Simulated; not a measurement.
# Simulated STM of Pt(110)-(1x2)-Se, hollow site, part 3 of 4

Aim: Tersoff-Hamann images and vacuum spectra of Pt(110)-(1x2)-Se, hollow site.

Plane-wave DFT, PBEsol, built-in PAW (the session's first sound run).

So far, work function, upper face (eV): step 2 (relaxing the slab) 4.80; step 3 (band densities for the images) 4.81.

## 4. Another functional: hamiltonian.xc = "rpbe"

This step: plane-wave DFT, RPBE, built-in PAW; Tersoff-Hamann images, but for the change named below.

The geometry is kept and the functional is RPBE; other changes against the main runs: but for the change named below files.

input.yaml

```yaml
crystal:
  lattice:
    - [7.84, 0.0, 0.0]
    - [0.0, 2.7718585823, 0.0]
    - [0.0, 0.0, 23.5700426489]
  atoms:
    - { symbol: Pt, position: [0.0, 0.0, 0.3606272643] }
    - { symbol: Pt, position: [0.5, 0.0, 0.3606272643] }
    - { symbol: Pt, position: [0.25, 0.5, 0.4194277218] }
    - { symbol: Pt, position: [0.75, 0.5, 0.4194277218] }
    - { symbol: Pt, position: [-0.0085782778, 0.0, 0.4781464602] }
    - { symbol: Pt, position: [0.5085782778, 0.0, 0.4781464602] }
    - { symbol: Pt, position: [0.25, 0.5, 0.5333087685] }
    - { symbol: Pt, position: [0.75, 0.5, 0.5457187714] }
    - { symbol: Pt, position: [0.002331252, 0.0, 0.5973663289] }
    - { symbol: Pt, position: [0.497668748, 0.0, 0.5973663289] }
    - { symbol: Se, position: [0.25, 0.5, 0.640851599] }
kpoints:
  mp_grid: { grid: [8, 22, 1] }
hamiltonian:
  xc: rpbe
scf:
  occupations: { method: fermi_dirac, width: 0.05 }
  convergence: { dr2_threshold: 1.0e-09 }
  n_extra_bands: 23
efield:
  axis: 3
  dipole_correction: true
  ramp_position: 0.97
  ramp_width: 0.06
output:
  band_densities: [{ e_range: [-0.4, 0] }, { e_range: [0, 0.4] }]
  write_potential: true
  write_density: true
  volumetric_format: npy
```

Launch:

```
> dft run input.yaml --threads 4 --pin off --max-ram 6144MiB --backend cpu --events-out ev --progress --plain --runs-dir out
```

Numbers of over 12 decimals in the logs are rounded to 6 here.

Log:

```text
[...]
Crystal: 11 atoms, lattice volume = 512.209 Å³
Basis set: ecut = 420 eV, 10001 PW (Γ)
Bands: 121, of which v1, the nominal top of the filled ones, is band 98 counted from 1 (97 counted from 0)
Symmetry: 4 space group operations
[...]
k-points: 60 of 176
[...]
SCF iter   1: F=—  HF=-130839.480725 eV  |F-HF|=—  |Δ(HF+E_count)|=         —  Δρ=9.67e-3  dr2=5.11e0  ethr=1.77e-3  p=0.037 e·Å  D=1.30e-2 V/Å  ΔV_dip=-0.31 eV  dr2_dipole=1.69e0  V_vac-E_F(+/−)=4.61/4.91 eV  ⟨swp⟩=7.9  Hψ=30750  notcnv=0  defer=420
[...]
SCF iter  14: F=-130839.397225 eV  HF=-130839.397225 eV  |F-HF|=4.51e-10  |Δ(HF+E_count)|=  7.13e-10  Δρ=1.82e-7  dr2=4.72e-10  ethr=1.00e-12  p=0.068 e·Å  D=2.39e-2 V/Å  ΔV_dip=-0.56 eV  dr2_dipole=3.27e-11  V_vac-E_F(+/−)=4.58/5.14 eV  ⟨swp⟩=14.4  Hψ=25098  notcnv=0
SCF 1 converged in 14 iterations: F = -130839.397225 eV  dr2 = 4.72e-10
[...]
SCF converged after 14 iterations
Free energy (F): -130839.397225 eV
[...]
Internal energy: -130839.252333 eV  (E = F + TS)
E sigma→0 (E₀):  -130839.324779 eV
Entropy (-TS):   -0.144892 eV (-13.172 meV/atom)
Fermi energy:    4.093143 eV
Dipole field:    D = 0.023881 V/Å  (p = 0.067598 e·Å, saw-weighted, corrected)
Work function:   Φ+ = 4.5783 eV   Φ− = 5.1412 eV
[...]
--- Band table (eV; the first three rows and the last of 60) ---
  k-point 0: bands = [... 94 lower, 3.7047, 3.7540, 3.7725, 3.8296, 3.9020, 3.9998, 4.0488, 4.1146, ... 19 higher]
  k-point 1: bands = [... 94 lower, 3.6157, 3.6941, 3.7486, 3.8426, 3.9600, 3.9992, 4.0524, 4.1416, ... 19 higher]
  k-point 2: bands = [... 94 lower, 3.5225, 3.5667, 3.6384, 3.6922, 3.9593, 4.1172, 4.1394, 4.2872, ... 19 higher]
  k-point 59: bands = [... 94 lower, 4.2998, 4.3458, 4.4631, 4.8957, 4.9807, 6.1927, 6.2319, 6.2509, ... 19 higher]
--- Band densities, each state counted as filled ---
  window                                       electrons  max residual (eV)  cut levels
  e_range: [-0.4, 0]                            7.511364             4.7e-6           0
  e_range: [0, 0.4]                             5.352273             2.5e-5           0
```

Run time: 1.8 min. Hardware: 4 threads of AMD EPYC 9R14 (Zen 4), shared host; peak memory 4.1 GiB.

This step gave:

* energy at zero smearing: -130839.3248 eV
* work function, upper face: 4.578 eV
* work function, lower face: 5.141 eV
* dipole along the normal: 0.06760 e·Å
* decay constant at -0.4 V: 1.237 Å⁻¹
* decay constant at +0.4 V: 1.205 Å⁻¹
* step between the vacuum levels: -0.5629 eV

Tip height over the top atom over a1 and a2. Constant current at the density 8.044e-06 e/Å^3, sample bias -0.4 V.

Ten even steps from '_' (3.17 Å) to '@' (3.76 Å):
```
==++**##%%@@@@@@@@@@%%##++====--::::..______....::----
==++**##%%@@@@@@@@@@%%**++====--::::..______....::----
==++**##%%@@@@@@@@@@%%**++==----::....______....::::--
==++**##%%@@@@@@@@%%##**++==----::....________..::::--
==++**##%%@@@@@@@@%%##**++==--::::....________..::::--
--==**##%%@@@@@@@@%%##**++==--::::..__________....::--
--==++##%%@@@@@@@@%%##**++==--::::..__________....::::
--==++##%%@@@@@@@@%%##**++==--::....__________....::::
--==++##%%@@@@@@@@%%##**++----::....____________..::::
--==++##%%@@@@@@@@%%##**++----::....____________..::::
--==++##%%@@@@@@@@%%##**++----::....____________..::::
--==++##%%@@@@@@@@%%##**++==--::....__________....::::
--==++##%%@@@@@@@@%%##**++==--::::..__________....::::
--==**##%%@@@@@@@@%%##**++==--::::..__________....::--
==++**##%%@@@@@@@@%%##**++==--::::....________..::::--
==++**##%%@@@@@@@@%%##**++==----::....________..::::--
==++**##%%@@@@@@@@@@%%**++==----::....______....::::--
==++**##%%@@@@@@@@@@%%**++====--::::..______....::----
==++**##%%@@@@@@@@@@%%##++====--::::..______....::----
==++**##%%@@@@@@@@@@%%##++====--::::..______....::----
```
Columns: a1 from 0 to 0.963; rows upwards: a2 from 0 to 0.95.

Tip height over the top atom over a1 and a2. Constant current at the density 9.587e-06 e/Å^3, sample bias +0.4 V.

Ten even steps from '0' (3.03 Å) to '9' (3.81 Å):
```
456789999987643321100001223
456789999987643321100001123
456789999987643321100001123
456789999987643221000001123
456789999987643221000001123
456789999987643221000001123
456789999987643221000001123
456789999987643221000001123
456789999987643221000001123
456789999987643221000001123
456789999987643221000001123
456789999987643221000001123
456789999987643221000001123
456789999987643221000001123
456789999987643221000001123
456789999987643221000001123
456789999987643321100001123
456789999987643321100001123
456789999987643321100001223
456789999987643321100001223
```
Columns: a1 from 0 to 0.963; rows upwards: a2 from 0 to 0.95.

The work function comes to 4.58 eV, -0.23 eV from the first level.

## 5. Another functional: hamiltonian.xc = "lda"

This step: plane-wave DFT, LDA, built-in PAW; Tersoff-Hamann images, but for the change named below.

The geometry is kept and the functional is LDA; other changes against the main runs: but for the change named below files.

Edit input.yaml of step 4 so:

```diff
@@ -20,3 +20,3 @@
 hamiltonian:
-  xc: rpbe
+  xc: lda
 scf:
```

Log:

```text
[...]
Crystal: 11 atoms, lattice volume = 512.209 Å³
Basis set: ecut = 420 eV, 10001 PW (Γ)
Bands: 121, of which v1, the nominal top of the filled ones, is band 98 counted from 1 (97 counted from 0)
Symmetry: 4 space group operations
[...]
k-points: 60 of 176
[...]
SCF iter   1: F=—  HF=-127827.804903 eV  |F-HF|=—  |Δ(HF+E_count)|=         —  Δρ=9.85e-3  dr2=4.84e0  ethr=1.77e-3  p=0.037 e·Å  D=1.30e-2 V/Å  ΔV_dip=-0.31 eV  dr2_dipole=1.59e0  V_vac-E_F(+/−)=4.98/5.28 eV  ⟨swp⟩=7.9  Hψ=31197  notcnv=0  defer=395
[...]
SCF iter  14: F=-127827.695071 eV  HF=-127827.695071 eV  |F-HF|=2.62e-10  |Δ(HF+E_count)|=  4.22e-10  Δρ=1.51e-7  dr2=2.94e-10  ethr=1.00e-12  p=0.079 e·Å  D=2.79e-2 V/Å  ΔV_dip=-0.66 eV  dr2_dipole=1.62e-11  V_vac-E_F(+/−)=5.04/5.70 eV  ⟨swp⟩=14.7  Hψ=24205  notcnv=0
SCF 1 converged in 14 iterations: F = -127827.695071 eV  dr2 = 2.94e-10
[...]
SCF converged after 14 iterations
Free energy (F): -127827.695071 eV
[...]
Internal energy: -127827.548076 eV  (E = F + TS)
E sigma→0 (E₀):  -127827.621573 eV
Entropy (-TS):   -0.146995 eV (-13.363 meV/atom)
Fermi energy:    3.601357 eV
Dipole field:    D = 0.027878 V/Å  (p = 0.078913 e·Å, saw-weighted, corrected)
Work function:   Φ+ = 5.0400 eV   Φ− = 5.6971 eV
[...]
--- Band table (eV; the first three rows and the last of 60) ---
  k-point 0: bands = [... 94 lower, 3.2129, 3.2756, 3.2951, 3.3392, 3.4357, 3.4945, 3.5553, 3.6365, ... 19 higher]
  k-point 1: bands = [... 94 lower, 3.1267, 3.2173, 3.2598, 3.3702, 3.4725, 3.5123, 3.5480, 3.6467, ... 19 higher]
  k-point 2: bands = [... 94 lower, 3.0364, 3.0865, 3.1604, 3.2217, 3.4679, 3.6163, 3.6453, 3.7912, ... 19 higher]
  k-point 59: bands = [... 94 lower, 3.8068, 3.8540, 3.9773, 4.4050, 4.4842, 5.6729, 5.7134, 5.7301, ... 19 higher]
--- Band densities, each state counted as filled ---
  window                                       electrons  max residual (eV)  cut levels
  e_range: [-0.4, 0]                            7.556818             4.4e-6           0
  e_range: [0, 0.4]                             5.420455             1.4e-5           0
```

Run time: 1.9 min. Hardware: 4 threads; peak memory 4.1 GiB; 7.4 min of CPU time.

This step gave:

```
energy at zero smearing        : -127827.6216 eV
work function, upper face      : 5.040 eV
work function, lower face      : 5.697 eV
dipole along the normal        : 0.07891 e·Å
decay constant at -0.4 V       : 1.301 Å⁻¹
decay constant at +0.4 V       : 1.272 Å⁻¹
step between the vacuum levels : -0.6571 eV
```

Tip height over the top atom over a1 and a2. Constant current at the density 6.215e-06 e/Å^3, sample bias -0.4 V.

Values in Å, 12 rows by 16 columns, each cell a mean:
```
3.47 3.56 3.66 3.74 3.75 3.71 3.62 3.52 3.43 3.36 3.29 3.23 3.21 3.25 3.32 3.38
3.46 3.55 3.65 3.73 3.75 3.71 3.62 3.51 3.42 3.35 3.28 3.22 3.20 3.24 3.31 3.37
3.44 3.54 3.65 3.73 3.74 3.70 3.61 3.50 3.41 3.34 3.27 3.21 3.19 3.23 3.30 3.36
3.43 3.53 3.64 3.72 3.74 3.69 3.59 3.48 3.39 3.32 3.25 3.20 3.18 3.22 3.28 3.34
3.41 3.52 3.63 3.71 3.73 3.69 3.59 3.47 3.38 3.31 3.24 3.19 3.17 3.21 3.27 3.33
3.41 3.51 3.62 3.71 3.73 3.68 3.58 3.46 3.37 3.30 3.24 3.18 3.17 3.20 3.26 3.32
3.41 3.51 3.63 3.71 3.73 3.69 3.58 3.46 3.37 3.30 3.24 3.19 3.17 3.21 3.26 3.33
3.42 3.52 3.63 3.72 3.73 3.69 3.59 3.47 3.38 3.31 3.25 3.19 3.18 3.21 3.27 3.34
3.44 3.54 3.64 3.72 3.74 3.70 3.60 3.49 3.40 3.33 3.26 3.21 3.19 3.23 3.29 3.35
3.45 3.55 3.65 3.73 3.75 3.71 3.61 3.50 3.42 3.34 3.27 3.22 3.20 3.24 3.30 3.37
3.46 3.56 3.66 3.74 3.75 3.71 3.62 3.51 3.43 3.36 3.28 3.23 3.21 3.25 3.31 3.38
3.47 3.56 3.66 3.74 3.75 3.71 3.62 3.52 3.43 3.36 3.29 3.23 3.21 3.25 3.32 3.39
```
Columns: a1 from 0 to 0.963; rows upwards: a2 from 0 to 0.95.

Tip height over the top atom over a1 and a2. Constant current at the density 7.128e-06 e/Å^3, sample bias +0.4 V.

Ten even steps from '0' (3.00 Å) to '9' (3.81 Å):
```
456789999987654321100001223
456789999987654321100001223
456789999987654321100001223
456789999987654321100001223
456789999987654321000001123
456789999987654321000001123
456789999987654321000001123
456789999987653321000001123
456789999987653321000001123
456789999987653321000001123
456789999987653321000001123
456789999987653321000001123
456789999987654321000001123
456789999987654321000001123
456789999987654321000001123
456789999987654321100001223
456789999987654321100001223
456789999987654321100001223
456789999987654321100001223
456789999987654321100001223
```
Columns: a1 from 0 to 0.963; rows upwards: a2 from 0 to 0.95.

The work function comes to 5.04 eV, +0.23 eV from the first level.

## 6. A changed input

This step: plane-wave DFT, PBEsol, built-in PAW; Tersoff-Hamann images.

A run with a changed input: it repeats the earlier run that gave the images with kpoints.mp_grid.grid from [8, 22, 1] to [2, 6, 1]; its output block differs too.

Edit input.yaml of step 5 so:

```diff
@@ -18,5 +18,5 @@
 kpoints:
-  mp_grid: { grid: [8, 22, 1] }
+  mp_grid: { grid: [2, 6, 1] }
 hamiltonian:
-  xc: lda
+  xc: pbesol
 scf:
```

Log:

```text
[...]
Crystal: 11 atoms, lattice volume = 512.209 Å³
Basis set: ecut = 420 eV, 10001 PW (Γ)
Bands: 121, of which v1, the nominal top of the filled ones, is band 98 counted from 1 (97 counted from 0)
Symmetry: 4 space group operations
[...]
k-points: 8 of 12
[...]
SCF iter   1: F=—  HF=-129257.787241 eV  |F-HF|=—  |Δ(HF+E_count)|=         —  Δρ=1.01e-2  dr2=4.53e0  ethr=1.77e-3  p=0.037 e·Å  D=1.30e-2 V/Å  ΔV_dip=-0.31 eV  dr2_dipole=1.47e0  V_vac-E_F(+/−)=4.76/5.07 eV  ⟨swp⟩=7.9  Hψ=4128  notcnv=0  defer=41
[...]
SCF iter  13: F=-129257.680389 eV  HF=-129257.680389 eV  |F-HF|=8.73e-11  |Δ(HF+E_count)|=   3.41e-9  Δρ=2.86e-7  dr2=8.46e-10  ethr=1.00e-12  p=0.073 e·Å  D=2.57e-2 V/Å  ΔV_dip=-0.61 eV  dr2_dipole=8.72e-13  V_vac-E_F(+/−)=4.77/5.38 eV  ⟨swp⟩=14.4  Hψ=4388  notcnv=0
SCF 1 converged in 13 iterations: F = -129257.680389 eV  dr2 = 8.46e-10
[...]
SCF converged after 13 iterations
Free energy (F): -129257.680389 eV
[...]
Internal energy: -129257.555463 eV  (E = F + TS)
E sigma→0 (E₀):  -129257.617926 eV
Entropy (-TS):   -0.124926 eV (-11.357 meV/atom)
Fermi energy:    3.863946 eV
Dipole field:    D = 0.025713 V/Å  (p = 0.072784 e·Å, saw-weighted, corrected)
Work function:   Φ+ = 4.7709 eV   Φ− = 5.3769 eV
[...]
--- Band table (eV; the first three rows and the last of 8) ---
  k-point 0: bands = [... 94 lower, 3.4630, 3.5256, 3.5688, 3.6288, 3.6802, 3.7540, 3.8070, 3.8918, ... 19 higher]
  k-point 1: bands = [... 94 lower, 3.1886, 3.2458, 3.3964, 3.4054, 3.6706, 4.0163, 4.1571, 4.2589, ... 19 higher]
  k-point 2: bands = [... 94 lower, 3.4728, 3.4891, 3.5436, 3.6189, 4.0268, 4.1554, 4.4122, 4.7205, ... 19 higher]
  k-point 7: bands = [... 94 lower, 4.0694, 4.1142, 4.2560, 4.7207, 4.7316, 5.9331, 5.9593, 5.9780, ... 19 higher]
--- Band densities, each state counted as filled ---
  window                                       electrons  max residual (eV)  cut levels
  e_range: [-0.4, 0]                            7.166667             2.5e-6           0
  e_range: [0, 0.4]                             5.833333             9.9e-6           0
```

The job ended after 13 s (4 threads; peak memory 1.6 GiB).

```
                                      quantity  this run  earlier run  difference
                work function, upper face (eV)     4.771        4.810      -0.039
                work function, lower face (eV)     5.377        5.422      -0.045
                 dipole along the normal (e·Å)   0.07278      0.07357     -7.9e-4
                decay constant at -0.4 V (Å⁻¹)     1.298        1.273       0.026
corrugation at -0.4 V, setpoint from 3.5 Å (Å)    0.7495       0.6002        0.15
                decay constant at +0.4 V (Å⁻¹)     1.304        1.242       0.061
corrugation at +0.4 V, setpoint from 3.5 Å (Å)    0.4601       0.8011       -0.34
```

What moves beyond 0.01 in its unit (for the dipole 0.5 % and 5e-5 e·Å, for corrugations under 0.1 Å a tenth of their size): corrugation at +0.4 V, setpoint from 3.5 Å (-0.341 Å), corrugation at -0.4 V, setpoint from 3.5 Å (+0.149 Å), decay constant at +0.4 V (+0.0614 Å⁻¹), work function, lower face (-0.0453 eV) and work function, upper face (-0.0387 eV), among others.

The change shows in the results, which are not taken further.

(Continued in part 4 of 4.)

[Logs are printed without paths, hosts, clocks, repeated set-up lines and the standing remarks that a program may print on its own settings, such as how far it seeks lower states.]

[Hosts, paths, dates, database ids (printed as entryN), source tags and the programs' standing remarks are cut or masked in the printed files.]
